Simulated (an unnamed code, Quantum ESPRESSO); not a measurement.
**Quantum ESPRESSO and the unnamed code on the carriers of CsLiH2 (invented, alpha-NaFeO2 type)**

Aim: do two plane-wave programs agree on the gap, masses and deformation potentials of CsLiH2 (invented, alpha-NaFeO2 type)?

Calculated with Quantum ESPRESSO 7.5 and the unnamed code; DFT PBEsol, scalar-relativistic, plane waves, GBRV ultrasoft pseudopotentials, in the first sound run; inputs show where later runs differ.

## (1) The starting structure

Symmetry: R-3m, No. 166, trigonal system. Conventional cell: a = 3.601 Å, b = 3.601 Å, c = 19.056 Å, α = 90.00°, β = 90.00°, γ = 120.00°. Nearest to Li lie 6 H at 2.36 Å. Nearest to Cs lie 6 H at 2.93 Å. Nearest to H lie 3 Li at 2.36 Å and 3 Cs at 2.93 Å. Farther neighbours are not listed.

## (2) Ground state, Quantum ESPRESSO

The self-consistent density of the unstrained cell, on which its band runs build.

scf.in reads:

```
&CONTROL
  calculation = 'scf'
  prefix      = 'x'
  outdir      = './tmp'
  pseudo_dir  = './pseudo'
  tprnfor     = .true.
  tstress     = .true.
/
&SYSTEM
  ibrav       = 0
  nat         = 4
  ntyp        = 3
  ecutwfc     = 45.0
  ecutrho     = 270.0
  occupations = 'fixed'
  nbnd        = 9
/
&ELECTRONS
  conv_thr         = 1.0d-12
  mixing_beta      = 0.7
  electron_maxstep = 100
/
ATOMIC_SPECIES
 Li      6.9400  Li.upf
 Cs    132.9055  Cs.upf
 H       1.0080  H.upf
CELL_PARAMETERS angstrom
     1.800567987    1.039558412    6.352109718
    -1.800567987    1.039558412    6.352109718
     0.000000000   -2.079116823    6.352109718
ATOMIC_POSITIONS crystal
 Li     0.000000000   0.000000000   0.000000000
 Cs     0.500000000   0.500000000   0.500000000
 H      0.275161709   0.275161709   0.275161709
 H      0.724838291   0.724838291   0.724838291
K_POINTS automatic
 9 9 9 0 0 0
```

Launch:

```sh
$ OMP_NUM_THREADS=1 mpirun -n 4 pw.x -nk 4 -in scf.in > scf.out
```

The program printed:

```text
Program PWSCF v.7.5

     This program is part of the open-source Quantum ESPRESSO suite
     for quantum simulation of materials; please cite
         "P. Giannozzi et al., J. Phys.:Condens. Matter 21 395502 (2009);
         "P. Giannozzi et al., J. Phys.:Condens. Matter 29 465901 (2017);
         "P. Giannozzi et al., J. Chem. Phys. 152 154105 (2020);
     in publications or presentations arising from this work. More details at

     Message from routine setup:
     using ibrav=0 with symmetry is DISCOURAGED, use correct ibrav instead

     G-vector sticks info
     --------------------
     sticks:   dense  smooth     PW     G-vecs:    dense   smooth      PW
     Sum        1767    1177    389                36021    19665    3653

     Using Slab Decomposition

     bravais-lattice index     =            0
     lattice parameter (alat)  =      12.6304  a.u.
     unit-cell volume          =     481.4201 (a.u.)^3
     number of atoms/cell      =            4
     number of atomic types    =            3
     number of electrons       =        14.00
     number of Kohn-Sham states=            9
     kinetic-energy cutoff     =      45.0000  Ry
     charge density cutoff     =     270.0000  Ry
     scf convergence threshold =      1.0E-12
     mixing beta               =       0.7000
     number of iterations used =            8  plain     mixing
     Exchange-correlation= SLA  PW   PSX  PSC
                           (   1   4  10   8   0   0   0)

     celldm(1)=  12.630388  celldm(2)=   0.000000  celldm(3)=   0.000000
     celldm(4)=   0.000000  celldm(5)=   0.000000  celldm(6)=   0.000000

     crystal axes: (cart. coord. in units of alat)
               a(1) = (   0.269396   0.155536   0.950386 )
               a(2) = (  -0.269396   0.155536   0.950386 )
               a(3) = (   0.000000  -0.311072   0.950386 )

     reciprocal axes: (cart. coord. in units 2 pi/alat)
               b(1) = (  1.856001  1.071563  0.350735 )
               b(2) = ( -1.856001  1.071563  0.350735 )
               b(3) = (  0.000000 -2.143126  0.350735 )

     PseudoPot. # 1 for Li read from file:
     ./pseudo/Li.upf
     Pseudo is Ultrasoft, Zval =  3.0
     Using radial grid of  751 points,  5 beta functions with:
                l(1) =   0
                l(2) =   0
                l(3) =   0
                l(4) =   1
                l(5) =   1
     Q(r) pseudized with 10 coefficients,  rinner =    1.150   1.150   1.150

     PseudoPot. # 2 for Cs read from file:
     ./pseudo/Cs.upf
     Pseudo is Ultrasoft + core correction, Zval =  9.0
     Using radial grid of  905 points,  6 beta functions with:
                l(1) =   0
                l(2) =   0
                l(3) =   1
                l(4) =   1
                l(5) =   2
                l(6) =   2
     Q(r) pseudized with  6 coefficients,  rinner =    1.500   1.500   1.500
                                                       1.500   1.500

     PseudoPot. # 3 for H  read from file:
     ./pseudo/H.upf
     Pseudo is Ultrasoft, Zval =  1.0
     Using radial grid of  615 points,  2 beta functions with:
                l(1) =   0
                l(2) =   0
     Q(r) pseudized with  8 coefficients,  rinner =    0.700

     atomic species   valence    mass     pseudopotential
     Li                3.00     6.94000     Li( 1.00)
     Cs                9.00   132.90550     Cs( 1.00)
     H                 1.00     1.00800     H ( 1.00)

     12 Sym. Ops., with inversion, found

   Cartesian axes

     site n.     atom                  positions (alat units)
         1        Li     tau(   1) = (   0.0000000   0.0000000   0.0000000  )
         2        Cs     tau(   2) = (   0.0000000   0.0000000   1.4255795  )
         3        H      tau(   3) = (   0.0000000   0.0000000   0.7845298  )
         4        H      tau(   4) = (  -0.0000000   0.0000000   2.0666292  )

     number of k points=    85
                       cart. coord. in units 2pi/alat
        k(    1) = (   0.0000000   0.0000000   0.0000000), wk =   0.0027435
        k(    2) = (   0.0000000  -0.2381251   0.0389705), wk =   0.0164609
        k(    3) = (   0.0000000  -0.4762502   0.0779410), wk =   0.0164609
        k(    4) = (   0.0000000  -0.7143753   0.1169115), wk =   0.0164609
        k(    5) = (   0.0000000  -0.9525004   0.1558820), wk =   0.0164609
        k(    6) = (  -0.2062224  -0.1190625   0.0779410), wk =   0.0164609
        k(    7) = (  -0.2062224  -0.3571876   0.1169115), wk =   0.0329218
        k(    8) = (  -0.2062224  -0.5953127   0.1558820), wk =   0.0329218
        k(    9) = (  -0.2062224  -0.8334378   0.1948525), wk =   0.0329218
        k(   10) = (  -0.2062224   1.0715629  -0.1169115), wk =   0.0329218
        k(   11) = (  -0.2062224   0.8334378  -0.0779410), wk =   0.0329218
        k(   12) = (  -0.2062224   0.5953127  -0.0389705), wk =   0.0329218
        k(   13) = (  -0.2062224   0.3571876  -0.0000000), wk =   0.0164609
        k(   14) = (  -0.4124448  -0.2381251   0.1558820), wk =   0.0164609
        k(   15) = (  -0.4124448  -0.4762502   0.1948525), wk =   0.0329218
        k(   16) = (  -0.4124448  -0.7143753   0.2338230), wk =   0.0329218
[...]
k(   78) = (   0.0000000   1.6668756   0.0779410), wk =   0.0164609
        k(   79) = (   0.0000000   1.4287505   0.1169115), wk =   0.0164609
        k(   80) = (  -0.2062224  -0.1190625   0.4286756), wk =   0.0164609
        k(   81) = (  -0.2062224   1.7859382   0.1169115), wk =   0.0329218
        k(   82) = (  -0.2062224   1.5478131   0.1558820), wk =   0.0329218
        k(   83) = (   1.4435566   0.8334378  -0.1948525), wk =   0.0164609
        k(   84) = (   0.0000000   0.0000000   0.4676461), wk =   0.0054870
        k(   85) = (   0.0000000   1.9050007   0.1558820), wk =   0.0164609

     Dense  grid:    36021 G-vectors     FFT dimensions: (  72,  72,  72)

     Smooth grid:    19665 G-vectors     FFT dimensions: (  54,  54,  54)

     Initial potential from superposition of free atoms

     starting charge      13.5114, renormalised to      14.0000
     Starting wfcs are   20 randomized atomic wfcs

     per-process dynamical memory:    60.4 Mb

     Self-consistent Calculation

     iteration #  1     ecut=    45.00 Ry     beta= 0.70
     Davidson diagonalization with overlap
     ethr =  1.00E-02,  avg # of iterations =  2.1

     total energy              =     -79.44496822 Ry
     estimated scf accuracy    <       0.45323656 Ry

     iteration #  2     ecut=    45.00 Ry     beta= 0.70
     Davidson diagonalization with overlap
     ethr =  3.24E-03,  avg # of iterations =  3.7

[...]
k =-0.4124 0.9525-0.0390 (  2461 PWs)   bands (ev):

[...]
k =-0.4124 0.7144-0.0000 (  2447 PWs)   bands (ev):

[...]
k =-0.6187-0.3572 0.2338 (  2458 PWs)   bands (ev):

[...]
k =-0.6187-0.5953 0.2728 (  2460 PWs)   bands (ev):

[...]
k =-0.6187 1.3097-0.0390 (  2458 PWs)   bands (ev):

[...]
k =-0.6187 1.0716-0.0000 (  2463 PWs)   bands (ev):

[...]
k =-0.8249-0.4763 0.3118 (  2454 PWs)   bands (ev):

[...]
k =-0.8249 1.4288-0.0000 (  2454 PWs)   bands (ev):

[...]
k = 0.0000 0.0000 0.1169 (  2470 PWs)   bands (ev):

[...]
k = 0.0000-0.2381 0.1559 (  2465 PWs)   bands (ev):

[...]
k = 0.0000-0.4763 0.1949 (  2452 PWs)   bands (ev):

[...]
k = 0.0000-0.7144 0.2338 (  2450 PWs)   bands (ev):

[...]
k = 0.0000 1.1906-0.0779 (  2450 PWs)   bands (ev):

[...]
k = 0.0000 0.9525-0.0390 (  2457 PWs)   bands (ev):

[...]
k = 0.0000 0.7144-0.0000 (  2466 PWs)   bands (ev):

[...]
k = 0.0000 0.4763 0.0390 (  2455 PWs)   bands (ev):

[...]
k =-0.2062-0.1191 0.1949 (  2472 PWs)   bands (ev):

[...]
k =-0.2062-0.3572 0.2338 (  2461 PWs)   bands (ev):

[...]
k =-0.2062-0.5953 0.2728 (  2449 PWs)   bands (ev):

[...]
k =-0.2062 1.3097-0.0390 (  2447 PWs)   bands (ev):

[...]
k =-0.2062 1.0716-0.0000 (  2448 PWs)   bands (ev):

[...]
k =-0.2062 0.8334 0.0390 (  2460 PWs)   bands (ev):

[...]
k =-0.2062 0.5953 0.0779 (  2457 PWs)   bands (ev):

[...]
k =-0.4124-0.2381 0.2728 (  2449 PWs)   bands (ev):

[...]
k =-0.4124-0.4763 0.3118 (  2453 PWs)   bands (ev):

[...]
k =-0.4124 1.4288-0.0000 (  2451 PWs)   bands (ev):

[...]
k =-0.4124 1.1906 0.0390 (  2456 PWs)   bands (ev):

[...]
k =-0.4124 0.9525 0.0779 (  2458 PWs)   bands (ev):

[...]
k =-0.4124 0.7144 0.1169 (  2453 PWs)   bands (ev):

[...]
k =-0.6187-0.3572 0.3507 (  2447 PWs)   bands (ev):

[...]
k =-0.6187 1.5478 0.0390 (  2459 PWs)   bands (ev):

[...]
k =-0.6187 1.3097 0.0779 (  2456 PWs)   bands (ev):

[...]
k =-0.6187 1.0716 0.1169 (  2453 PWs)   bands (ev):

[...]
k =-0.6187 0.8334 0.1559 (  2455 PWs)   bands (ev):

[...]
k = 1.0311 0.5953-0.2728 (  2459 PWs)   bands (ev):

[...]
k = 1.0311 0.3572-0.2338 (  2454 PWs)   bands (ev):

[...]
k = 1.0311 0.1191-0.1949 (  2451 PWs)   bands (ev):

[...]
k = 0.8249 0.4763-0.1949 (  2448 PWs)   bands (ev):

[...]
k = 0.8249 0.2381-0.1559 (  2455 PWs)   bands (ev):

[...]
k = 0.6187 0.3572-0.1169 (  2462 PWs)   bands (ev):

[...]
k = 0.0000 0.0000 0.2338 (  2489 PWs)   bands (ev):

[...]
k = 0.0000-0.2381 0.2728 (  2463 PWs)   bands (ev):

[...]
k = 0.0000-0.4763 0.3118 (  2454 PWs)   bands (ev):

[...]
k = 0.0000 1.4288-0.0000 (  2453 PWs)   bands (ev):

[...]
k = 0.0000 1.1906 0.0390 (  2454 PWs)   bands (ev):

[...]
k = 0.0000 0.9525 0.0779 (  2455 PWs)   bands (ev):

[...]
k =-0.2062-0.1191 0.3118 (  2465 PWs)   bands (ev):

[...]
k =-0.2062-0.3572 0.3507 (  2459 PWs)   bands (ev):

[...]
k =-0.2062 1.5478 0.0390 (  2442 PWs)   bands (ev):

[...]
k =-0.2062 1.3097 0.0779 (  2448 PWs)   bands (ev):

[...]
k =-0.2062 1.0716 0.1169 (  2452 PWs)   bands (ev):

[...]
k =-0.4124-0.2381 0.3897 (  2447 PWs)   bands (ev):

[...]
k =-0.4124 1.6669 0.0779 (  2446 PWs)   bands (ev):

[...]
k =-0.4124 1.4288 0.1169 (  2459 PWs)   bands (ev):

[...]
k =-0.4124 1.1906 0.1559 (  2455 PWs)   bands (ev):

[...]
k = 1.2373 0.7144-0.2338 (  2444 PWs)   bands (ev):

[...]
k = 1.2373 0.4763-0.1949 (  2451 PWs)   bands (ev):

[...]
k = 1.0311 0.5953-0.1559 (  2454 PWs)   bands (ev):

[...]
k = 0.0000 0.0000 0.3507 (  2453 PWs)   bands (ev):

[...]
k = 0.0000-0.2381 0.3897 (  2458 PWs)   bands (ev):

[...]
k = 0.0000 1.6669 0.0779 (  2456 PWs)   bands (ev):

   -40.9718 -18.3153  -5.1642  -5.1142  -4.0332   1.6175   2.9466   6.7200
     8.3743

          k = 0.0000 1.4288 0.1169 (  2443 PWs)   bands (ev):

   -40.9712 -18.1257  -6.1089  -4.8284  -4.2680   1.8068   3.3610   5.9543
     7.1886

          k =-0.2062-0.1191 0.4287 (  2456 PWs)   bands (ev):

   -40.9723 -18.4716  -5.3458  -4.1763  -3.8112   1.4639   2.4981   6.9199
     8.3234

          k =-0.2062 1.7859 0.1169 (  2450 PWs)   bands (ev):

   -40.9719 -18.3636  -5.1912  -4.8427  -4.0213   1.6643   2.7184   7.5918
     7.6644

          k =-0.2062 1.5478 0.1559 (  2442 PWs)   bands (ev):

   -40.9714 -18.1894  -5.7078  -4.9304  -4.3554   1.8285   3.1671   6.7930
     7.8259

          k = 1.4436 0.8334-0.1949 (  2439 PWs)   bands (ev):

   -40.9718 -18.3153  -5.1668  -5.1159  -4.0334   1.7388   2.8004   6.7868
     8.3887

          k = 0.0000 0.0000 0.4676 (  2492 PWs)   bands (ev):

   -40.9725 -18.5309  -5.4338  -3.7186  -3.7186   1.4810   2.1980   6.4703
     9.1077

          k = 0.0000 1.9050 0.1559 (  2464 PWs)   bands (ev):

   -40.9723 -18.4716  -5.3500  -4.1762  -3.8111   1.6146   2.3320   6.9358
     8.3313

     highest occupied, lowest unoccupied level (ev):     3.6556    5.3943

!    total energy              =     -79.58563535 Ry
     estimated scf accuracy    <          1.7E-13 Ry

     The total energy is the sum of the following terms:
     one-electron contribution =     -13.72405741 Ry
     hartree contribution      =       9.57430248 Ry
     xc contribution           =     -34.75585243 Ry
     ewald contribution        =     -40.68002799 Ry

     convergence has been achieved in  11 iterations

     Forces acting on atoms (cartesian axes, Ry/au):

     atom    1 type  1   force =    -0.00000000   -0.00000000    0.00000000
     atom    2 type  2   force =     0.00000000    0.00000000    0.00000000
     atom    3 type  3   force =    -0.00000000   -0.00000000    0.00000036
     atom    4 type  3   force =     0.00000000    0.00000000   -0.00000036

     Total force =     0.000001     Total SCF correction =     0.000000

     Computing stress (Cartesian axis) and pressure

          total   stress  (Ry/bohr**3)                   (kbar)     P=       -0.00
   0.00000000   0.00000000   0.00000000            0.00        0.00        0.00
  -0.00000000   0.00000000  -0.00000000           -0.00        0.00       -0.00
  -0.00000000  -0.00000000  -0.00000004           -0.00       -0.00       -0.01

     Writing all to output data dir ./tmp/x.save/ :
     XML data file, charge density, pseudopotentials, collected wavefunctions

   JOB DONE.
```

It took 45 s on 4 MPI ranks of Arm Neoverse V1, shared host; peak memory 0.14 GiB; 3 min of CPU time.

Numbers from this step:

```
free energy                  : -1082.8177 eV
energy per atom              : -270.7044 eV
volume per atom              : 17.83 Å³
pressure                     : -3.33e-4 GPa
gap on the ground-state mesh : 1.739 eV
```

At this level the gap is 1.74 eV on the k-mesh of the self-consistent run, which can miss the band edges.

[end of part 1 of 4]

[Launcher and loader lines and one remark on files are left out of these logs.]

[Logs are printed without paths, hosts, clocks, repeated set-up lines and the standing remarks that a program may print on its own settings, such as how far it seeks lower states.]

[Hosts, paths, dates, database ids (printed as entryN), source tags and the programs' standing remarks are cut or masked in the printed files.]
